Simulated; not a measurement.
## A vacancy of Ga at several sites of generalised stacking fault on (111) (glide set) of a GaP-AlP solid solution (72 atoms)

Aim: make a vacancy of Ga at several sites of generalised stacking fault on (111) (glide set) of a GaP-AlP solid solution (72 atoms), relax each, and compare their energies.

Calculated with an electronic-structure code; Kohn-Sham DFT, revPBE, PAW (set soft_1), plane waves.

## Step 1: The starting structure

The cell holds 72 atoms: 18 Al, 36 P and 18 Ga. Its edges and angles: a = 6.683 Å, b = 11.576 Å, c = 19.176 Å, α = 90.0°, β = 85.0°, γ = 90.0°. It derives from GaP and AlP. Zinc-blende GaP lattice (a = 5.4569 Å, the value set for the mixture), cell with z along [111], 1 x 3 x 2 periods; the third cell vector is tilted by 0.250 of 1/2[11-2] and lengthened by 0.2 Å, so the cell holds one fault (glide set); displaced by a Gaussian of 0.01 Å; 18 of 36 Ga sites given to Al at random (lattice constant by Vegard's rule between GaP and AlP).

## Step 2: Single point at the start

A single point comes first, to see the forces before anything moves.

The input, input.yaml:

```yaml
crystal:
  lattice:
    - [6.68331, 0.0, 0.0]
    - [0.0, 11.57583, 0.0]
    - [1.67083, 0.0, 19.10326]
  atoms:
    - { symbol: Al, position: [0.49482, 0.16469, 0.0197] }
    - { symbol: P, position: [0.46731, 0.16679, 0.14378] }
    - { symbol: Ga, position: [0.78555, 0.16707, 0.18567] }
    - { symbol: P, position: [0.75866, 0.16841, 0.30947] }
    - { symbol: Ga, position: [0.99591, 0.00086, 0.0202] }
    - { symbol: P, position: [0.95979, 0.99994, 0.14529] }
    - { symbol: Al, position: [0.28788, 0.00026, 0.18533] }
    - { symbol: P, position: [0.25524, 0.99992, 0.30897] }
    - { symbol: Ga, position: [0.57737, 0.00057, 0.35109] }
    - { symbol: P, position: [0.54793, 0.99819, 0.47508] }
    - { symbol: Al, position: [0.49418, 0.50025, 0.01993] }
    - { symbol: P, position: [0.4638, 0.50019, 0.14412] }
    - { symbol: Ga, position: [0.78514, 0.49929, 0.18554] }
    - { symbol: P, position: [0.75626, 0.49907, 0.30821] }
    - { symbol: Al, position: [0.99605, 0.33292, 0.0212] }
    - { symbol: P, position: [0.96258, 0.3325, 0.14419] }
    - { symbol: Ga, position: [0.28666, 0.33346, 0.18511] }
    - { symbol: P, position: [0.25656, 0.33304, 0.30974] }
    - { symbol: Al, position: [0.579, 0.33354, 0.34983] }
    - { symbol: P, position: [0.55114, 0.33383, 0.47335] }
    - { symbol: Ga, position: [0.08001, 0.16518, 0.34972] }
    - { symbol: P, position: [0.04841, 0.16589, 0.47316] }
    - { symbol: Ga, position: [0.36896, 0.16698, 0.51505] }
    - { symbol: P, position: [0.33925, 0.16713, 0.63881] }
    - { symbol: Al, position: [0.66497, 0.16577, 0.67972] }
    - { symbol: P, position: [0.63045, 0.16812, 0.80432] }
    - { symbol: Ga, position: [0.87115, 0.99898, 0.51551] }
    - { symbol: P, position: [0.83906, 0.00038, 0.63795] }
    - { symbol: Al, position: [0.16377, 0.99979, 0.68001] }
    - { symbol: P, position: [0.13247, 0.99964, 0.80309] }
    - { symbol: Ga, position: [0.45657, 0.00029, 0.84556] }
    - { symbol: P, position: [0.42489, 0.99913, 0.9693] }
    - { symbol: Ga, position: [0.49463, 0.83227, 0.02075] }
    - { symbol: P, position: [0.46375, 0.83227, 0.14452] }
    - { symbol: Al, position: [0.78818, 0.834, 0.18553] }
    - { symbol: P, position: [0.75518, 0.83366, 0.3098] }
    - { symbol: Ga, position: [0.99478, 0.66708, 0.0211] }
    - { symbol: P, position: [0.96435, 0.66769, 0.14438] }
    - { symbol: Al, position: [0.28453, 0.66656, 0.18487] }
    - { symbol: P, position: [0.25685, 0.66552, 0.30996] }
    - { symbol: Al, position: [0.58325, 0.66677, 0.35088] }
    - { symbol: P, position: [0.54844, 0.66695, 0.47434] }
    - { symbol: Ga, position: [0.08088, 0.4993, 0.34953] }
    - { symbol: P, position: [0.04833, 0.49988, 0.47545] }
    - { symbol: Al, position: [0.36987, 0.49997, 0.51595] }
    - { symbol: P, position: [0.34022, 0.50024, 0.63909] }
    - { symbol: Al, position: [0.66266, 0.49908, 0.68094] }
    - { symbol: P, position: [0.63149, 0.50033, 0.80384] }
    - { symbol: Al, position: [0.87118, 0.33394, 0.51502] }
    - { symbol: P, position: [0.84096, 0.3328, 0.63998] }
    - { symbol: Al, position: [0.16372, 0.33503, 0.67968] }
    - { symbol: P, position: [0.1336, 0.33295, 0.80581] }
    - { symbol: Ga, position: [0.45428, 0.3315, 0.84581] }
    - { symbol: P, position: [0.42745, 0.33201, 0.96894] }
    - { symbol: Al, position: [0.95385, 0.16751, 0.84539] }
    - { symbol: P, position: [0.92372, 0.16751, 0.96848] }
    - { symbol: Al, position: [0.07593, 0.83139, 0.35079] }
    - { symbol: P, position: [0.04793, 0.83433, 0.47359] }
    - { symbol: Al, position: [0.36896, 0.83207, 0.51549] }
    - { symbol: P, position: [0.33859, 0.83381, 0.63928] }
    - { symbol: Ga, position: [0.66126, 0.83262, 0.68084] }
    - { symbol: P, position: [0.63039, 0.83534, 0.80375] }
    - { symbol: Ga, position: [0.86828, 0.66741, 0.51579] }
    - { symbol: P, position: [0.841, 0.66631, 0.6391] }
    - { symbol: Ga, position: [0.16512, 0.66597, 0.67865] }
    - { symbol: P, position: [0.13039, 0.66618, 0.8038] }
    - { symbol: Ga, position: [0.4562, 0.66634, 0.84504] }
    - { symbol: P, position: [0.42545, 0.66693, 0.96825] }
    - { symbol: Ga, position: [0.95648, 0.50025, 0.84606] }
    - { symbol: P, position: [0.92314, 0.49922, 0.97104] }
    - { symbol: Al, position: [0.95846, 0.83486, 0.84413] }
    - { symbol: P, position: [0.92391, 0.83301, 0.96964] }
kpoints:
  mp_grid: { grid: [2, 1, 1] }
hamiltonian:
  xc: revpbe
  pseudopotentials: { kind: paw, paw: { folder: soft_1 } }
scf:
  occupations: { method: gaussian, width: 0.05 }
output:
  forces: true
```

Launch:

```console
dft run input.yaml --threads 4 --pin off --max-ram 15872MiB --backend cpu --events-out ev --progress --plain --runs-dir out
```

Numbers of over 12 decimals in the logs are rounded to 6 here.

The log of the run:

```text
Engine: dft, x86_64-unknown-linux-gnu
Pseudopotentials: kind: paw
Pseudopotential: Al, paw, valence charge 3, recommended cutoff 420 eV (normal), soft_1/Al.paw
Pseudopotential: P, paw, valence charge 5, recommended cutoff 420 eV (normal), soft_1/P.paw
Pseudopotential: Ga, paw, valence charge 13, recommended cutoff 420 eV (normal), soft_1/Ga.paw
[... 5 lines on functional and potentials left out ...]
Crystal: 72 atoms, lattice volume = 1477.921 Å³
Basis set: ecut = 420 eV, 28887 PW (Γ), exchange–correlation on 90×160×270 points (8 copies of the dense FFT grid, shifted against one another)
Bands: 306, of which v1, the nominal top of the filled ones, is band 234 counted from 1 (233 counted from 0)
Symmetry: 1 space group operations
Space group: P1 (ITA 1), of the structure as read, at distance tolerance 1.1e-4 Å
k-points: 2
[... 10 lines on functional and potentials left out ...]
Initial density: superposition of atomic densities (chi_scale 0.1, normalization cell, long waves kept (reshape's long-wave potential 0.05 eV rms))
Initial wavefunctions: pseudopotential atomic-orbital guess
Functional: x = revpbe(κ = 1.245, μ = 0.219515), c = pbe(β = 0.066725)
SCF iter   1: F=—  HF=-105206.048607 eV  |F-HF|=—  |Δ(HF+E_count)|=         —  Δρ=4.90e-2  dr2=3.50e1  ethr=3.10e-3  ⟨swp⟩=9.5  Hψ=3315  notcnv=0  defer=6
preconditioner: auto → Resta (q_TF=auto, 2.252 Å⁻¹)  ε∞=3.9  [insulator: Δε(μ)=1.224 eV  Ē_g=12.169 eV  σ=0.050 eV  W_gap=1.00  n_scr=292 (ndim 8)  ℏωp=20.9 eV  f_vac=0.000  D(μ)=0.00/eV (n_scr^D=0)  ε∞_Penn≈3.9]
SCF iter   2: F=—  HF=-105199.528155 eV  |F-HF|=—  |Δ(HF+E_count)|=    6.52e0  Δρ=2.63e-2  dr2=9.03e0  ethr=3.10e-3  ⟨swp⟩=2.0  Hψ=899  notcnv=0  defer=128
SCF iter   3: F=—  HF=-105198.226552 eV  |F-HF|=—  |Δ(HF+E_count)|=    1.30e0  Δρ=4.26e-3  dr2=3.98e-1  ethr=1.93e-3  ⟨swp⟩=4.0  Hψ=721  notcnv=0  defer=128
SCF iter   4: F=—  HF=-105198.357926 eV  |F-HF|=—  |Δ(HF+E_count)|=   1.31e-1  Δρ=2.08e-3  dr2=1.10e-1  ethr=8.51e-5  ⟨swp⟩=5.0  Hψ=995  notcnv=0  defer=128
SCF iter   5: F=—  HF=-105198.339064 eV  |F-HF|=—  |Δ(HF+E_count)|=   1.89e-2  Δρ=9.82e-4  dr2=1.26e-2  ethr=2.36e-5  ⟨swp⟩=2.0  Hψ=1108  notcnv=0  defer=58
automatic band count: iteration 5 solves 271 bands in place of 306: the levels show a gap, and the empty bands left out lie too high to hold charge; the band table lists the bands solved (type scf.n_extra_bands for more)
SCF iter   6: F=—  HF=-105198.364873 eV  |F-HF|=—  |Δ(HF+E_count)|=   2.58e-2  Δρ=2.58e-4  dr2=4.21e-3  ethr=2.70e-6  ⟨swp⟩=2.0  Hψ=962  notcnv=0  defer=58
SCF iter   7: F=—  HF=-105198.365863 eV  |F-HF|=—  |Δ(HF+E_count)|=   9.90e-4  Δρ=8.39e-5  dr2=1.27e-4  ethr=9.00e-7  ⟨swp⟩=2.0  Hψ=952  notcnv=0  defer=58
SCF iter   8: F=—  HF=-105198.366065 eV  |F-HF|=—  |Δ(HF+E_count)|=   2.01e-4  Δρ=3.46e-5  dr2=2.06e-5  ethr=2.72e-8  ⟨swp⟩=2.5  Hψ=953  notcnv=0  defer=58
SCF iter   9: F=—  HF=-105198.366195 eV  |F-HF|=—  |Δ(HF+E_count)|=   1.30e-4  Δρ=9.43e-6  dr2=3.16e-6  ethr=4.40e-9  ⟨swp⟩=2.0  Hψ=830  notcnv=0  defer=58
SCF iter  10: F=—  HF=-105198.366199 eV  |F-HF|=—  |Δ(HF+E_count)|=   3.98e-6  Δρ=3.17e-6  dr2=3.36e-7  ethr=6.75e-10  ⟨swp⟩=2.0  Hψ=909  notcnv=0  defer=58
SCF iter  11: F=—  HF=-105198.366200 eV  |F-HF|=—  |Δ(HF+E_count)|=   4.22e-7  Δρ=2.02e-6  dr2=1.29e-7  ethr=2.14e-11  ⟨swp⟩=5.0  Hψ=2084  notcnv=0
SCF iter  12: F=-105198.366200 eV  HF=-105198.366200 eV  |F-HF|=4.16e-9  |Δ(HF+E_count)|=   7.01e-8  Δρ=8.60e-7  dr2=1.54e-8  ethr=2.14e-11  ⟨swp⟩=4.5  Hψ=1938  notcnv=0
SCF 1 converged in 12 iterations: F = -105198.366200 eV  dr2 = 1.54e-8
  greatest PAW one-centre occupation: 0.994 electrons in one spin orbital (limit 2), on the Ga atom at site 4 (counted from 0), in its partial waves of l = 2
SCF converged after 12 iterations
Free energy (F): -105198.366200 eV
Harris-Foulkes:  -105198.366200 eV  (|F-HF|=4.16e-9)
Internal energy: -105198.366200 eV  (E = F + TS)
E sigma→0 (E₀):  -105198.366200 eV
Fermi energy:    7.392387 eV
--- Per-component energies (eV) ---
  E_band       = -1127.491111
  E_kinetic    = 4919.677184
  E_local      = -38763.588426  (includes V_loc(G=0)·N_el)
  E_nonlocal   = -336.286364
  E_hartree    = 22225.959635
  E_xc         = -4455.906198
  E_vxc        = -3732.445872  (∫ρ·V_xc dr)
  E_paw        = -64594.219941  (= ΣΔE_a)
  E_vpaw       = -7666.767045  (= ΣTr[D̂ρ^β])
  E_aug_tail   = -0.003679  (compensation charges beyond the density's cutoff)
  E_ewald      = -24191.287768
  E_core_change = -2.710644  (= ΣΔE_core)
  E_smearing   = -0.000000  (= −TS)
  E_closure    = 0.000000  (closes the sum)
  Σ components = -105198.366200   (vs F -105198.366200, Δ=0.00e0)
--- Forces (eV/Å), atoms counted from 1 ---
  atom   1  Al     1.59377720     0.23122078     0.24905155
  atom   2  P     -0.31458252    -0.04139359    -0.17029149
  atom   3  Ga     0.10912832    -0.05278206     0.16698194
  atom   4  P     -0.26497067    -0.24913092    -0.07543099
  atom   5  Ga     1.27545375    -0.06120337     0.25529891
  atom   6  P      0.42524140     0.13472855    -0.31556345
  atom   7  Al    -0.09376037     0.00809533    -0.08498647
  atom   8  P      0.01400098    -0.28262120    -0.09654650
  atom   9  Ga     0.06208824     0.13566506     0.07575866
  atom  10  P     -0.09560206     0.18938170    -0.11404184
  atom  11  Al     1.54842539    -0.09197482     0.10875783
  atom  12  P     -0.10938071     0.03834742    -0.22882492
  atom  13  Ga     0.12689233     0.11401297    -0.12821524
  atom  14  P      0.01432675     0.15230848     0.20944154
[...]
atom  71  Al    -0.23286025    -0.20713453     0.38075778
  atom  72  P     -1.41767946     0.14443082    -0.44899004
  max |Σ_I F_I| component: 4.86e-5 eV/Å
```

The job ended after 13 s (4 threads of Intel Xeon Platinum 8488C (Sapphire Rapids), shared host; peak memory 4.3 GiB).

The column dr2 measures how far the density is from self-consistency, as an energy; F and HF (Harris–Foulkes) agree once it is small.

The r.m.s. force at the start is 0.38 eV/Å.

## Step 3: Relaxation

With the cell held, the atoms are moved downhill towards a nearby minimum.

The input, input.yaml:

```yaml
crystal:
  lattice:
    - [6.68331, 0.0, 0.0]
    - [0.0, 11.57583, 0.0]
    - [1.67083, 0.0, 19.10326]
  atoms:
    [... the 72 atom lines of step 2 ...]
kpoints:
  mp_grid: { grid: [2, 1, 1] }
hamiltonian:
  xc: revpbe
  pseudopotentials: { kind: paw, paw: { folder: soft_1 } }
scf:
  occupations: { method: gaussian, width: 0.05 }
output:
  forces: true
relax:
  f_tol: 0.05
  max_steps: 120
```

The log of the run:

```text
[...]
Crystal: 72 atoms, lattice volume = 1477.921 Å³
Basis set: ecut = 420 eV, 28887 PW (Γ), exchange–correlation on 90×160×270 points (8 copies of the dense FFT grid, shifted against one another)
Bands: 306, of which v1, the nominal top of the filled ones, is band 234 counted from 1 (233 counted from 0)
Symmetry: 1 space group operations
[...]
k-points: 2
[...]
SCF iter   1: F=—  HF=-105206.048607 eV  |F-HF|=—  |Δ(HF+E_count)|=         —  Δρ=4.90e-2  dr2=3.50e1  ethr=3.10e-3  ⟨swp⟩=9.5  Hψ=3315  notcnv=0  defer=6
[...]
SCF iter   9: F=-105198.366197 eV  HF=-105198.366195 eV  |F-HF|=1.98e-6  |Δ(HF+E_count)|=   5.49e-5  Δρ=9.08e-6  dr2=2.93e-6  ethr=4.32e-9  ⟨swp⟩=4.0  Hψ=1673  notcnv=0
SCF 1 converged in 9 iterations: F = -105198.366197 eV  dr2 = 2.93e-6
[...]
relax step   1: F+E_penalty+E_count = -105198.36619718 eV  Δ(F+E_penalty+E_count) = +0.000e0 eV  max|allowed force component| = 1.594e0 eV/Å  Δτ_max = 0.0000 Å  (9 SCF iters, dr2 threshold 6.25e-5 eV, accepted)
[...]
relax step   2: F+E_penalty+E_count = -105201.39662764 eV  Δ(F+E_penalty+E_count) = -3.030e0 eV  max|allowed force component| = 1.444e0 eV/Å  Δτ_max = 0.1944 Å  (7 SCF iters, dr2 threshold 1.00e-4 eV, accepted)
[...]
relax step   3: F+E_penalty+E_count = -105202.64110125 eV  Δ(F+E_penalty+E_count) = -1.244e0 eV  max|allowed force component| = 8.816e-2 eV/Å  Δτ_max = 0.1554 Å  (6 SCF iters, dr2 threshold 1.00e-4 eV, accepted)
[...]
relax step   4: F+E_penalty+E_count = -105202.64639472 eV  Δ(F+E_penalty+E_count) = -5.293e-3 eV  max|allowed force component| = 1.447e-2 eV/Å  Δτ_max = 0.0276 Å  (7 SCF iters, accepted)
SCF converged after 7 iterations
Free energy (F): -105202.646395 eV
[...]
Internal energy: -105202.646395 eV  (E = F + TS)
E sigma→0 (E₀):  -105202.646395 eV
Fermi energy:    6.990243 eV
[...]
--- Forces (eV/Å), atoms counted from 1 ---
  atom   1  Al    -0.00082039    -0.00503838    -0.01073937
  atom   2  P     -0.00155218     0.00386920     0.00229462
  atom   3  Ga     0.00029255     0.00226664     0.00024401
  atom   4  P      0.00004504    -0.00532978    -0.00196296
  atom   5  Ga     0.00999010    -0.00346844     0.00110762
  atom   6  P     -0.00770688    -0.00014726    -0.00071421
  atom   7  Al    -0.00446648     0.00054897    -0.00072824
  atom   8  P      0.00294272    -0.00126794    -0.00360966
  atom   9  Ga     0.00133042    -0.00029054     0.00179373
  atom  10  P     -0.00494399    -0.00010316     0.00158835
  atom  11  Al    -0.00467622     0.00641072    -0.00802537
  atom  12  P     -0.00156130    -0.00188738     0.00136851
  atom  13  Ga     0.00291367    -0.00117542    -0.00035667
  atom  14  P      0.00376300     0.00342629    -0.00156793
[...]
atom  71  Al    -0.00879861    -0.00111091    -0.00098567
  atom  72  P     -0.01447025    -0.00024814     0.00806406
  max |Σ_I F_I| component: 2.91e-5 eV/Å
--- Relaxed structure (4 steps of the walk, 4 accepted, 0 SCFs on fresh bases) ---
  F+E_penalty+E_count = -105202.64639472 eV   max|allowed force component| = 1.447e-2 eV/Å
  atoms:
    - { symbol: Al, position: [0.538593, 0.166829, 0.015773] }
    - { symbol: P, position: [0.490278, 0.166741, 0.140309] }
    - { symbol: Ga, position: [0.811694, 0.166694, 0.183015] }
    - { symbol: P, position: [0.769076, 0.166758, 0.307377] }
[...]
- { symbol: P, position: [0.884476, 0.833219, 0.973447] }
```

It took 35 s on 4 threads; peak memory 4.4 GiB; 2.2 min of CPU time.

The relaxation converged after 4 steps, 4.28 eV below its start, with a largest force component of 0.014 eV/Å.

## Step 4: Single point at the relaxed geometry

One more single point at the end of the walk gives the fuller output and checks the residual forces.

The input, input.yaml:

```yaml
crystal:
  lattice:
    - [6.68331, 0.0, 0.0]
    - [0.0, 11.57583, 0.0]
    - [1.67083, 0.0, 19.10326]
  atoms:
    - { symbol: Al, position: [0.53859, 0.16683, 0.01577] }
    - { symbol: P, position: [0.49028, 0.16674, 0.14031] }
    - { symbol: Ga, position: [0.81169, 0.16669, 0.18301] }
    - { symbol: P, position: [0.76908, 0.16676, 0.30738] }
    - { symbol: Ga, position: [0.03914, 0.0, 0.0163] }
    - { symbol: P, position: [0.99149, 0.99999, 0.14103] }
    [... 60 atom lines left out ...]
    - { symbol: Ga, position: [0.4276, 0.66666, 0.84906] }
    - { symbol: P, position: [0.38488, 0.66646, 0.97396] }
    - { symbol: Ga, position: [0.9268, 0.50006, 0.84914] }
    - { symbol: P, position: [0.88342, 0.50005, 0.97394] }
    - { symbol: Al, position: [0.9286, 0.83337, 0.84895] }
    - { symbol: P, position: [0.88448, 0.83322, 0.97345] }
kpoints:
  mp_grid: { grid: [2, 1, 1] }
hamiltonian:
  xc: revpbe
  pseudopotentials: { kind: paw, paw: { folder: soft_1 } }
scf:
  occupations: { method: gaussian, width: 0.05 }
output:
  forces: true
  stress: true
  populations: true
  dos:
    method: { smearing: { sigma: 0.1 } }
    de: 0.1
    projected: { site_lists: { Al: [Al], Ga: [Ga], P: [P] } }
  eigenvalues: true
  write_density: true
  write_potential: true
  volumetric_format: npy
```

The log of the run:

```text
[...]
Crystal: 72 atoms, lattice volume = 1477.921 Å³
Basis set: ecut = 420 eV, 28887 PW (Γ), exchange–correlation on 90×160×270 points (8 copies of the dense FFT grid, shifted against one another)
Bands: 306, of which v1, the nominal top of the filled ones, is band 234 counted from 1 (233 counted from 0)
Symmetry: 1 space group operations
[...]
k-points: 2
[...]
SCF iter   1: F=—  HF=-105209.736789 eV  |F-HF|=—  |Δ(HF+E_count)|=         —  Δρ=4.85e-2  dr2=3.34e1  ethr=3.10e-3  ⟨swp⟩=8.5  Hψ=3103  notcnv=0  defer=7
[...]
SCF iter  11: F=-105202.646394 eV  HF=-105202.646394 eV  |F-HF|=1.14e-9  |Δ(HF+E_count)|=   3.59e-7  Δρ=1.47e-6  dr2=7.10e-8  ethr=2.14e-11  ⟨swp⟩=20.5  Hψ=5675  notcnv=0
SCF 1 converged in 11 iterations: F = -105202.646394 eV  dr2 = 7.10e-8
[...]
SCF converged after 11 iterations
Free energy (F): -105202.646394 eV
[...]
Internal energy: -105202.646394 eV  (E = F + TS)
E sigma→0 (E₀):  -105202.646394 eV
Fermi energy:    6.990242 eV
[...]
--- Forces (eV/Å), atoms counted from 1 ---
  atom   1  Al    -0.00036371    -0.00484387    -0.01022972
  atom   2  P     -0.00216464     0.00391256     0.00157591
  atom   3  Ga     0.00070856     0.00290975     0.00133369
  atom   4  P     -0.00047872    -0.00582428    -0.00322865
  atom   5  Ga     0.00961788    -0.00262026     0.00038509
  atom   6  P     -0.00750533    -0.00126442     0.00047664
  atom   7  Al    -0.00453535     0.00036748    -0.00074815
  atom   8  P      0.00272706    -0.00095367    -0.00402474
  atom   9  Ga     0.00142716     0.00012753     0.00157959
  atom  10  P     -0.00492245     0.00035109     0.00167413
  atom  11  Al    -0.00463460     0.00657141    -0.00710842
  atom  12  P     -0.00137180    -0.00181436     0.00049663
  atom  13  Ga     0.00294637    -0.00175356    -0.00042511
  atom  14  P      0.00394461     0.00420494    -0.00221155
[...]
atom  71  Al    -0.00905135    -0.00142334    -0.00064621
  atom  72  P     -0.01480918    -0.00012939     0.00687568
  max |Σ_I F_I| component: 1.05e-4 eV/Å
--- Stress (GPa, compression-positive) ---
        2.786123      -0.001229       1.353119
       -0.001229       4.287444      -0.001098
        1.353130      -0.001098       1.774321
  P = ⅓ Tr σ = 2.9493 GPa (29.493 kbar)
--- Band table (eV) ---
[...]
--- Löwdin populations: 72 sites ---
  site symbol       q [e]
     0     Al      2.5529
     1      P      5.2471
     2     Ga     12.8507
[...]
71      P      5.1743
  spilling = 0.004056 (of n_electrons = 468.000000)
```

Elapsed: 20 s, on 4 threads; peak memory 4.3 GiB; 77 s of CPU time.

Read from the output:

```yaml
free_energy: -105202.6464 eV
free_energy_per_atom: -1461.1479 eV/atom
scf_cycles: 11
pressure: 2.949 GPa
r_m_s_force_component: 0.00407 eV/Å
longest_force: 0.01633 eV/Å
fermi_energy: 6.99 eV
spacing_of_highest_filled_and_lowest_empty_level: 1.755 eV
spilling_of_the_projection: 0.004056
```

[end of part 1 of 2]

[Logs are printed without paths, hosts, clocks, repeated set-up lines and the standing remarks that a program may print on its own settings, such as how far it seeks lower states.]

[Hosts, paths, dates, database ids (printed as entryN), source tags and the programs' standing remarks are cut or masked in the printed files.]
